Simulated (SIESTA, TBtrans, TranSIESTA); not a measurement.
# CN in line between two Sb chains (relaxed at zero bias, lead layers held): electron transport, part 2 of 3

Aim: the current through CN in line between two Sb chains (relaxed at zero bias, lead layers held) as the bias grows, with the potential solved under bias. The current runs along the third cell vector; the first and last atoms are layers of the leads.

SIESTA 5.4.2, TranSIESTA 5.4.2 and TBtrans 5.4.2; PBE, numerical atomic orbitals (DZP), PseudoDojo norm-conserving files converted to PSML; Green functions with half-infinite leads (the session's first sound run).

So far, transmission at the Fermi level: step 5 (T(E) at 0 V) 1.60. Also open channels of the lead: step 5 3.00.

## (6) The open system under bias, case first run, bias 0.1 V

This step: PBE, numerical atomic orbitals (DZP), PseudoDojo norm-conserving files converted to PSML; open system by non-equilibrium Green functions (TranSIESTA 5.4.2).

The lower lead's level is set to +0.05 eV and the upper one's to -0.05 eV. The run starts from the density of the voltage before, since a large jump in bias often fails to converge.

DEV.fdf reads:

```
SystemLabel DEV
NumberOfAtoms 12
NumberOfSpecies 3
%block ChemicalSpeciesLabel
  1 51 Sb
  2 6 C
  3 7 N
%endblock ChemicalSpeciesLabel
LatticeConstant 1.0 Ang
%block LatticeVectors
  9.000000 0.000000 0.000000
  0.000000 9.000000 0.000000
  0.000000 0.000000 29.845900
%endblock LatticeVectors
AtomicCoordinatesFormat Ang
%block AtomicCoordinatesAndAtomicSpecies
  4.500000 4.500000 1.375000 1
  4.500000 4.500000 4.125000 1
  4.500000 4.500000 6.875000 1
  4.500000 4.500000 9.496675 1
  4.500000 4.500000 12.264253 1
  4.500000 4.500000 14.324701 2
  4.500000 4.500000 15.529050 3
  4.500000 4.500000 17.646170 1
  4.500000 4.500000 20.341484 1
  4.500000 4.500000 22.970900 1
  4.500000 4.500000 25.720900 1
  4.500000 4.500000 28.470900 1
%endblock AtomicCoordinatesAndAtomicSpecies
XC.Functional GGA
XC.Authors PBE
PAO.BasisSize DZP
PAO.EnergyShift 0.01 Ry
PAO.SplitNorm 0.15
Mesh.Cutoff 300 Ry
ElectronicTemperature 300 K
Spin non-polarized
MaxSCFIterations 120
SCF.MustConverge true
SCF.DM.Tolerance 0.002
SCF.H.Tolerance 0.03 eV
TS.SCF.DM.Tolerance 0.0001
TS.SCF.H.Tolerance 3.675e-04 Ry
SCF.Mixer.Method Pulay
SCF.Mixer.Weight 0.1
SCF.Mixer.History 4
WriteMullikenPop 1
%block kgrid.MonkhorstPack
  1 0 0 0.0
  0 1 0 0.0
  0 0 6 0.0
%endblock kgrid.MonkhorstPack
%block TS.Elecs
  Left
  Right
%endblock TS.Elecs
%block TS.Elec.Left
  HS ELEC.TSHS
  DM-init bulk
  chemical-potential Left
  semi-inf-direction -A3
  electrode-position 1
  bulk true
  Eta 0.0001 eV
  Out-of-core true
  tbt.Out-of-core false
%endblock TS.Elec.Left
%block TS.Elec.Right
  HS ELEC.TSHS
  DM-init bulk
  chemical-potential Right
  semi-inf-direction +A3
  electrode-position end -1
  bulk true
  Eta 0.0001 eV
  Out-of-core true
  tbt.Out-of-core false
%endblock TS.Elec.Right
%block TS.ChemPots
  Left
  Right
%endblock TS.ChemPots
%block TS.ChemPot.Left
  mu V/2
  contour.eq
    begin
      C-Left
      T-Left
    end
%endblock TS.ChemPot.Left
%block TS.Contour.C-Left
  part circle
  from -50.0 eV + V/2 to -10 kT + V/2
  points 25
  method g-legendre
%endblock TS.Contour.C-Left
%block TS.Contour.T-Left
  part tail
  from prev to inf
  points 10
  method g-fermi
%endblock TS.Contour.T-Left
%block TS.ChemPot.Right
  mu -V/2
  contour.eq
    begin
      C-Right
      T-Right
    end
%endblock TS.ChemPot.Right
%block TS.Contour.C-Right
  part circle
  from -50.0 eV - V/2 to -10 kT - V/2
  points 25
  method g-legendre
%endblock TS.Contour.C-Right
%block TS.Contour.T-Right
  part tail
  from prev to inf
  points 10
  method g-fermi
%endblock TS.Contour.T-Right
TS.Elecs.Neglect.Principal true
TS.Contours.Eq.Pole 2.5 eV
%block TS.Contours.nEq
  neq
%endblock TS.Contours.nEq
%block TS.Contour.nEq.neq
  part line
  from -|V|/2 - 5 kT to |V|/2 + 5 kT
  delta 0.02 eV
  method mid-rule
%endblock TS.Contour.nEq.neq
SaveElectrostaticPotential true
DM.UseSaveDM true
SolutionMethod transiesta
TS.Voltage 0.1 eV
TS.SCF.dQ.Converge false
TS.Contours.nEq.Eta 0.005 eV
```

Started as:

```bash
$ OMP_NUM_THREADS=1 mpirun -n 4 siesta DEV.fdf > main.scf0.1.out
```

Elapsed: 10 s, on 4 MPI ranks of Arm Neoverse V1, shared host; peak memory 1.1 GiB.

Numbers from this step:

```
excess charge of the open region : 0.0598 e
```

Electrostatic, mean over the points within 1.5 Å of the atoms' projections. Potential energy less that at 0 V, bias 0.1 V against z:

z (Å), potential energy less that at 0 V, bias 0.1 V (eV) and a bar from the least value:
```
        0     0.0500 ##############################
        1     0.0480 #############################
        2     0.0462 ############################
        3     0.0445 ############################
        4     0.0431 ###########################
        5     0.0423 ###########################
        6     0.0431 ###########################
        7     0.0481 #############################
        8     0.0516 ##############################
        9     0.0269 #######################
       10     0.0171 ####################
       11     0.0128 ###################
       12     0.0184 ####################
       13     0.0240 ######################
       14     0.0154 ###################
       15     0.0034 ################
       16    -0.0049 #############
       17    -0.0229 ########
       18    -0.0200 #########
       19    -0.0208 #########
       20    -0.0105 ############
       21    -0.0284 ######
       22    -0.0502 
       23    -0.0485 #
       24    -0.0435 ##
       25    -0.0426 ##
       26    -0.0435 ##
       27    -0.0450 ##
       28    -0.0468 #
       29    -0.0487
```

The open region is not held to a fixed charge; it ends 0.060 electron over neutrality, which can shift levels. Over a third of the bias falls in the electrode layers or within 2 Å of them; a longer scattering region was not tried.

## (7) Transmission and current under bias, case first run, bias 0.1 V

This step: PBE, numerical atomic orbitals (DZP), PseudoDojo norm-conserving files converted to PSML; open system by non-equilibrium Green functions (TBtrans 5.4.2).

The transmission is formed anew from the Hamiltonian under bias, and the current is its integral weighted by the difference of the leads' Fermi functions.

TBT.fdf reads:

```
TS.Voltage 0.1 eV
%block TBT.k
  1 0 0 0.0
  0 1 0 0.0
  0 0 1 0.0
%endblock TBT.k
%block TBT.Contour.line
  from -2.0125 eV to 2.0125 eV
  delta 0.025 eV
  method mid-rule
%endblock TBT.Contour.line
TBT.T.Bulk true
TBT.DOS.Gf true
TBT.T.Eig 3
TBT.Elecs.Eta 0.0001 eV
TBT.DOS.A true
TBT.Current.Orb true
%include DEV.fdf
```

Started as:

```bash
$ OMP_NUM_THREADS=1 mpirun -n 4 tbtrans TBT.fdf > main.tbt0.1.out
```

Elapsed: 1.7 s, on 4 MPI ranks; peak memory 0.18 GiB.

Numbers from this step:

```yaml
transmission_at_the_fermi_level: 1.612
current: 1.25e-5 A, both spins
```

One spin; bias 0.1 V. Table of transmission by energy, zero at the mean Fermi level:

energy (eV), transmission and a bar:
```
   -2.000       0.11 #
   -1.800       0.11 #
   -1.600       0.11 #
   -1.400       0.47 ########
   -1.200       0.53 #########
   -1.000       0.71 ############
   -0.800       1.01 ##################
   -0.600       1.35 ########################
   -0.400       1.60 #############################
   -0.200       1.68 ##############################
    0.000       1.61 #############################
    0.200       1.45 ##########################
    0.400       1.25 ######################
    0.600       1.08 ###################
    0.800       0.94 ################
    1.000       0.86 ###############
    1.200       0.83 ##############
    1.400       0.85 ###############
    1.600       0.93 ################
    1.800       1.09 ###################
    1.900       1.17 #####################
    2.000       0.06
```

The current is 12.5 μA for both spins, so I/V is 1.61 G0. TBtrans prints one spin, half of that. By hand: Landauer's sum over the window from -0.05 to 0.05 eV: T at five even points is 1.64, 1.63, 1.61, 1.60, 1.58, Simpson's rule gives a mean of 1.61, and I ≈ 77.48 µS × 1.61 × 0.1 V = 12.5 μA, with sharp Fermi edges.

## (8) The open system under bias, case first run, bias 0.2 V

This step: PBE, numerical atomic orbitals (DZP), PseudoDojo norm-conserving files converted to PSML; open system by non-equilibrium Green functions (TranSIESTA 5.4.2).

The bias moves on to 0.2 V from the last converged density.

Edit DEV.fdf of step 6 so:

```diff
@@ -136,3 +136,3 @@
 SolutionMethod transiesta
-TS.Voltage 0.1 eV
+TS.Voltage 0.2 eV
 TS.SCF.dQ.Converge false
```

Started as:

```bash
$ OMP_NUM_THREADS=1 mpirun -n 4 siesta DEV.fdf > main.scf0.2.out
```

Elapsed: 10 s, on 4 MPI ranks; peak memory 1.1 GiB.

Electrostatic, mean over the points within 1.5 Å of the atoms' projections. Table of potential energy less that at 0 V, bias 0.2 V by z:

| z (Å) | potential energy less that at 0 V, bias 0.2 V (eV) |
| --- | --- |
| 0 | 0.1000 |
| 1 | 0.0962 |
| 2 | 0.0926 |
| 3 | 0.0892 |
| 4 | 0.0865 |
| 5 | 0.0850 |
| 6 | 0.0867 |
| 7 | 0.0966 |
| 8 | 0.103 |
| 9 | 0.0547 |
| 10 | 0.0347 |
| 11 | 0.0262 |
| 12 | 0.0379 |
| 13 | 0.0465 |
| 14 | 0.0287 |
| 15 | 0.00661 |
| 16 | -0.0113 |
| 17 | -0.0459 |
| 18 | -0.0388 |
| 19 | -0.0408 |
| 20 | -0.0225 |
| 21 | -0.0577 |
| 22 | -0.0997 |
| 23 | -0.0965 |
| 24 | -0.0872 |
| 25 | -0.0855 |
| 26 | -0.0872 |
| 27 | -0.0902 |
| 28 | -0.0937 |
| 29 | -0.0974 |

The open region is not held to a fixed charge; it ends 0.06 electron over neutrality, which can shift levels. Over a third of the bias falls in the electrode layers or within 2 Å of them; a longer scattering region was not tried.

## (9) Transmission and current under bias, case first run, bias 0.2 V

This step: PBE, numerical atomic orbitals (DZP), PseudoDojo norm-conserving files converted to PSML; open system by non-equilibrium Green functions (TBtrans 5.4.2).

Edit TBT.fdf of step 7 so:

```diff
@@ -1,2 +1,2 @@
-TS.Voltage 0.1 eV
+TS.Voltage 0.2 eV
 %block TBT.k
```

Started as:

```bash
$ OMP_NUM_THREADS=1 mpirun -n 4 tbtrans TBT.fdf > main.tbt0.2.out
```

The job ended after 1.6 s (4 MPI ranks; peak memory 0.19 GiB).

One spin; bias 0.2 V. Transmission against energy, zero at the mean Fermi level:

energy (eV), transmission and a bar:
```
   -2.000       0.11 #
   -1.900       0.11 #
   -1.800       0.11 #
   -1.700       0.11 #
   -1.600       0.11 #
   -1.500       0.65 ###########
   -1.400       0.50 ########
   -1.300       0.50 ########
   -1.200       0.54 #########
   -1.100       0.61 ##########
   -1.000       0.71 ############
   -0.900       0.84 ##############
   -0.800       1.00 #################
   -0.700       1.17 #####################
   -0.600       1.34 ########################
   -0.500       1.48 ##########################
   -0.400       1.59 ############################
   -0.300       1.66 ##############################
   -0.200       1.68 ##############################
   -0.100       1.67 ##############################
    0.000       1.62 #############################
    0.100       1.55 ############################
    0.200       1.46 ##########################
    0.300       1.36 ########################
    0.400       1.26 ######################
    0.500       1.16 ####################
    0.600       1.07 ###################
    0.700       1.00 #################
    0.800       0.94 ################
    0.900       0.89 ###############
    1.000       0.86 ###############
    1.100       0.84 ##############
    1.200       0.83 ##############
    1.300       0.84 ##############
    1.400       0.86 ###############
    1.500       0.90 ###############
    1.600       0.96 #################
    1.700       1.05 ##################
    1.800       1.18 #####################
    1.850       1.25 ######################
    1.900       0.06 
    2.000       0.06
```

The current is 25.0 μA for both spins, so I/V is 1.61 G0. TBtrans prints one spin, half of that.

## (10) The open system under bias, case first run, bias 0.4 V

This step: PBE, numerical atomic orbitals (DZP), PseudoDojo norm-conserving files converted to PSML; open system by non-equilibrium Green functions (TranSIESTA 5.4.2).

The bias moves on to 0.4 V from the last converged density.

Edit DEV.fdf of step 8 so:

```diff
@@ -136,3 +136,3 @@
 SolutionMethod transiesta
-TS.Voltage 0.2 eV
+TS.Voltage 0.4 eV
 TS.SCF.dQ.Converge false
```

Started as:

```bash
$ OMP_NUM_THREADS=1 mpirun -n 4 siesta DEV.fdf > main.scf0.4.out
```

The job ended after 13 s (4 MPI ranks; peak memory 1.1 GiB).

Electrostatic, mean over the points within 1.5 Å of the atoms' projections. The potential energy less that at 0 V, bias 0.4 V by z:

| z (Å) | potential energy less that at 0 V, bias 0.4 V (eV) |
| --- | --- |
| 0 | 0.200 |
| 1 | 0.192 |
| 2 | 0.185 |
| 3 | 0.179 |
| 4 | 0.173 |
| 5 | 0.170 |
| 6 | 0.173 |
| 7 | 0.191 |
| 8 | 0.204 |
| 9 | 0.112 |
| 10 | 0.0705 |
| 11 | 0.0518 |
| 12 | 0.0774 |
| 13 | 0.0898 |
| 14 | 0.0504 |
| 15 | 0.0114 |
| 16 | -0.0286 |
| 17 | -0.0948 |
| 18 | -0.0768 |
| 19 | -0.0809 |
| 20 | -0.0500 |
| 21 | -0.120 |
| 22 | -0.200 |
| 23 | -0.193 |
| 24 | -0.175 |
| 25 | -0.172 |
| 26 | -0.175 |
| 27 | -0.181 |
| 28 | -0.188 |
| 29 | -0.195 |

The open region is not held to a fixed charge; it ends 0.06 electron over neutrality, which can shift levels. Over a third of the bias falls in the electrode layers or within 2 Å of them; a longer scattering region was not tried.

## (11) Transmission and current under bias, case first run, bias 0.4 V

This step: PBE, numerical atomic orbitals (DZP), PseudoDojo norm-conserving files converted to PSML; open system by non-equilibrium Green functions (TBtrans 5.4.2).

Edit TBT.fdf of step 9 so:

```diff
@@ -1,2 +1,2 @@
-TS.Voltage 0.2 eV
+TS.Voltage 0.4 eV
 %block TBT.k
```

Started as:

```bash
$ OMP_NUM_THREADS=1 mpirun -n 4 tbtrans TBT.fdf > main.tbt0.4.out
```

It took 1.7 s on 4 MPI ranks; peak memory 0.19 GiB.

One spin; bias 0.4 V. Table of transmission by energy, zero at the mean Fermi level:

| energy (eV) | transmission |
| --- | --- |
| -2.000 | 0.112 |
| -1.900 | 0.113 |
| -1.800 | 0.113 |
| -1.700 | 0.113 |
| -1.600 | 0.112 |
| -1.500 | 0.111 |
| -1.400 | 1.06 |
| -1.300 | 0.571 |
| -1.200 | 0.570 |
| -1.100 | 0.626 |
| -1.000 | 0.719 |
| -0.900 | 0.841 |
| -0.800 | 0.987 |
| -0.700 | 1.15 |
| -0.600 | 1.30 |
| -0.500 | 1.45 |
| -0.400 | 1.56 |
| -0.300 | 1.63 |
| -0.200 | 1.67 |
| -0.150 | 1.67 |
| -0.100 | 1.67 |
| 0.000 | 1.63 |
| 0.100 | 1.56 |
| 0.200 | 1.47 |
| 0.300 | 1.37 |
| 0.400 | 1.26 |
| 0.500 | 1.16 |
| 0.600 | 1.07 |
| 0.700 | 0.998 |
| 0.800 | 0.936 |
| 0.900 | 0.889 |
| 1.000 | 0.856 |
| 1.100 | 0.838 |
| 1.200 | 0.835 |
| 1.300 | 0.848 |
| 1.400 | 0.881 |
| 1.500 | 0.941 |
| 1.600 | 1.04 |
| 1.700 | 1.23 |
| 1.775 | 1.42 |
| 1.800 | 0.0641 |
| 1.900 | 0.0594 |
| 2.000 | 0.0597 |

The current is 49.8 μA for both spins, so I/V is 1.61 G0. TBtrans prints one spin, half of that.

## (12) Transmission and current under bias, case first run, bias 0.7 V

The self-consistent run for this step, of the same form as before, is left out; it ended after 13 cycles with 0.059 electron out of balance.

Edit TBT.fdf of step 11 so:

```diff
@@ -1,2 +1,2 @@
-TS.Voltage 0.4 eV
+TS.Voltage 0.7 eV
 %block TBT.k
```

Started as:

```bash
$ OMP_NUM_THREADS=1 mpirun -n 4 tbtrans TBT.fdf > main.tbt0.7.out
```

The job ended after 1.6 s (4 MPI ranks; peak memory 0.19 GiB).

One spin; bias 0.7 V. Transmission against energy, zero at the mean Fermi level:

| energy (eV) | transmission |
| --- | --- |
| -2.000 | 0.111 |
| -1.800 | 0.112 |
| -1.600 | 0.111 |
| -1.400 | 0.109 |
| -1.250 | 0.844 |
| -1.200 | 0.720 |
| -1.000 | 0.747 |
| -0.800 | 0.967 |
| -0.600 | 1.24 |
| -0.400 | 1.47 |
| -0.200 | 1.61 |
| -0.100 | 1.64 |
| 0.000 | 1.62 |
| 0.200 | 1.49 |
| 0.400 | 1.28 |
| 0.600 | 1.08 |
| 0.800 | 0.943 |
| 1.000 | 0.868 |
| 1.200 | 0.865 |
| 1.400 | 0.973 |
| 1.600 | 1.52 |
| 1.625 | 1.76 |
| 1.800 | 0.0595 |
| 2.000 | 0.0603 |

The current is 84.0 μA for both spins, so I/V is 1.55 G0. TBtrans prints one spin, half of that. By hand: Landauer's sum over the window from -0.35 to 0.35 eV: T at five even points is 1.52, 1.62, 1.62, 1.51, 1.33, Simpson's rule gives a mean of 1.55, and I ≈ 77.48 µS × 1.55 × 0.7 V = 84.2 μA, with sharp Fermi edges.

## (13) The I-V curve, case first run

This step: PBE, numerical atomic orbitals (DZP), PseudoDojo norm-conserving files converted to PSML; open system by non-equilibrium Green functions (SIESTA post-processed).

The currents of all voltages are gathered, beside the estimate that a fixed zero-bias T(E) would give.

Table of current through one cell, both spins by bias:

| bias (V) | self-consistent (μA) | from the zero-bias transmission (μA) |
| --- | --- | --- |
| 0.000 | 0 | 0 |
| 0.100 | 12.5 | 12.4 |
| 0.200 | 25.0 | 24.7 |
| 0.400 | 49.8 | 49.1 |
| 0.700 | 84.0 | 84.3 |

## (14) Self-consistent junction under bias, case bias reversed, bias -0.1 V

This step: PBE, numerical atomic orbitals (DZP), PseudoDojo norm-conserving files converted to PSML; open system by non-equilibrium Green functions (TranSIESTA 5.4.2).

The bias is reversed, starting again from a zero-bias density: -0.1 V.

Edit DEV.fdf of step 10 so:

```diff
@@ -136,3 +136,3 @@
 SolutionMethod transiesta
-TS.Voltage 0.4 eV
+TS.Voltage -0.1 eV
 TS.SCF.dQ.Converge false
```

Started as:

```bash
$ OMP_NUM_THREADS=1 mpirun -n 4 siesta DEV.fdf > reverse.scf-0.1.out
```

Wall time 10 s (4 MPI ranks); peak memory 1.1 GiB.

Electrostatic, mean over the points within 1.5 Å of the atoms' projections. Table of potential energy less that at 0 V, bias -0.1 V by z:

| z (Å) | potential energy less that at 0 V, bias -0.1 V (eV) |
| --- | --- |
| 0 | -0.0500 |
| 1 | -0.0482 |
| 2 | -0.0463 |
| 3 | -0.0447 |
| 4 | -0.0434 |
| 5 | -0.0428 |
| 6 | -0.0438 |
| 7 | -0.0490 |
| 8 | -0.0524 |
| 9 | -0.0280 |
| 10 | -0.0189 |
| 11 | -0.0142 |
| 12 | -0.0189 |
| 13 | -0.0252 |
| 14 | -0.0180 |
| 15 | -0.00449 |
| 16 | 0.00333 |
| 17 | 0.0227 |
| 18 | 0.0209 |
| 19 | 0.0211 |
| 20 | 0.00985 |
| 21 | 0.0277 |
| 22 | 0.0496 |
| 23 | 0.0478 |
| 24 | 0.0432 |
| 25 | 0.0425 |
| 26 | 0.0434 |
| 27 | 0.0450 |
| 28 | 0.0468 |
| 29 | 0.0487 |

The open region is not held to a fixed charge; it ends 0.059 electron over neutrality, which can shift levels. Over a third of the bias falls in the electrode layers or within 2 Å of them; a longer scattering region was not tried.

## (15) Transmission and current under bias, case bias reversed, bias -0.1 V

This step: PBE, numerical atomic orbitals (DZP), PseudoDojo norm-conserving files converted to PSML; open system by non-equilibrium Green functions (TBtrans 5.4.2).

Edit TBT.fdf of step 12 so:

```diff
@@ -1,2 +1,2 @@
-TS.Voltage 0.7 eV
+TS.Voltage -0.1 eV
 %block TBT.k
```

Started as:

```bash
$ OMP_NUM_THREADS=1 mpirun -n 4 tbtrans TBT.fdf > reverse.tbt-0.1.out
```

It took 1.6 s on 4 MPI ranks; peak memory 0.2 GiB.

One spin; bias -0.1 V. Transmission against energy, zero at the mean Fermi level:

energy (eV), transmission and a bar:
```
   -2.000       0.11 #
   -1.800       0.11 #
   -1.600       0.11 #
   -1.550       0.88 ###############
   -1.400       0.46 ########
   -1.200       0.52 #########
   -1.000       0.71 ############
   -0.800       1.02 ##################
   -0.600       1.37 #########################
   -0.400       1.60 #############################
   -0.225       1.66 ##############################
   -0.200       1.66 ##############################
    0.000       1.59 #############################
    0.200       1.44 ##########################
    0.400       1.25 ######################
    0.600       1.09 ###################
    0.800       0.96 #################
    1.000       0.88 ###############
    1.200       0.85 ###############
    1.400       0.86 ###############
    1.600       0.92 ################
    1.800       0.98 #################
    2.000       0.06
```

The current is -12.3 μA for both spins, so I/V is 1.58 G0. TBtrans prints one spin, half of that. By hand: Landauer's sum over the window from -0.05 to 0.05 eV: T at five even points is 1.62, 1.60, 1.59, 1.57, 1.55, Simpson's rule gives a mean of 1.59, and I ≈ 77.48 µS × 1.59 × -0.1 V = -12.3 μA, with sharp Fermi edges.

## (16) Transmission and current under bias, case bias reversed, bias -0.2 V

The self-consistent run for this step, of the same form as before, is left out; it ended after 7 cycles with 0.059 electron out of balance.

Edit TBT.fdf of step 15 so:

```diff
@@ -1,2 +1,2 @@
-TS.Voltage -0.1 eV
+TS.Voltage -0.2 eV
 %block TBT.k
```

Started as:

```bash
$ OMP_NUM_THREADS=1 mpirun -n 4 tbtrans TBT.fdf > reverse.tbt-0.2.out
```

The job ended after 1.7 s (4 MPI ranks; peak memory 0.2 GiB).

One spin; bias -0.2 V. The transmission by energy, zero at the mean Fermi level:

| energy (eV) | transmission |
| --- | --- |
| -2.000 | 0.113 |
| -1.900 | 0.114 |
| -1.800 | 0.114 |
| -1.700 | 0.114 |
| -1.600 | 0.114 |
| -1.500 | 0.930 |
| -1.400 | 0.487 |
| -1.300 | 0.480 |
| -1.200 | 0.524 |
| -1.100 | 0.602 |
| -1.000 | 0.713 |
| -0.900 | 0.856 |
| -0.800 | 1.03 |
| -0.700 | 1.20 |
| -0.600 | 1.37 |
| -0.500 | 1.51 |
| -0.400 | 1.59 |
| -0.300 | 1.64 |
| -0.225 | 1.65 |
| -0.200 | 1.64 |
| -0.100 | 1.62 |
| 0.000 | 1.57 |
| 0.100 | 1.51 |
| 0.200 | 1.43 |
| 0.300 | 1.34 |
| 0.400 | 1.26 |
| 0.500 | 1.17 |
| 0.600 | 1.09 |
| 0.700 | 1.02 |
| 0.800 | 0.967 |
| 0.900 | 0.922 |
| 1.000 | 0.888 |
| 1.100 | 0.866 |
| 1.200 | 0.856 |
| 1.300 | 0.857 |
| 1.400 | 0.869 |
| 1.500 | 0.891 |
| 1.600 | 0.920 |
| 1.700 | 0.944 |
| 1.800 | 0.913 |
| 1.900 | 0.0601 |
| 2.000 | 0.0590 |

The current is -24.3 μA for both spins, so I/V is 1.57 G0. TBtrans prints one spin, half of that.

(Continued in part 3 of 3.)

[Logs are printed without paths, hosts, clocks, repeated set-up lines and the standing remarks that a program may print on its own settings, such as how far it seeks lower states.]

[Hosts, paths, dates, database ids (printed as entryN), source tags and the programs' standing remarks are cut or masked in the printed files.]
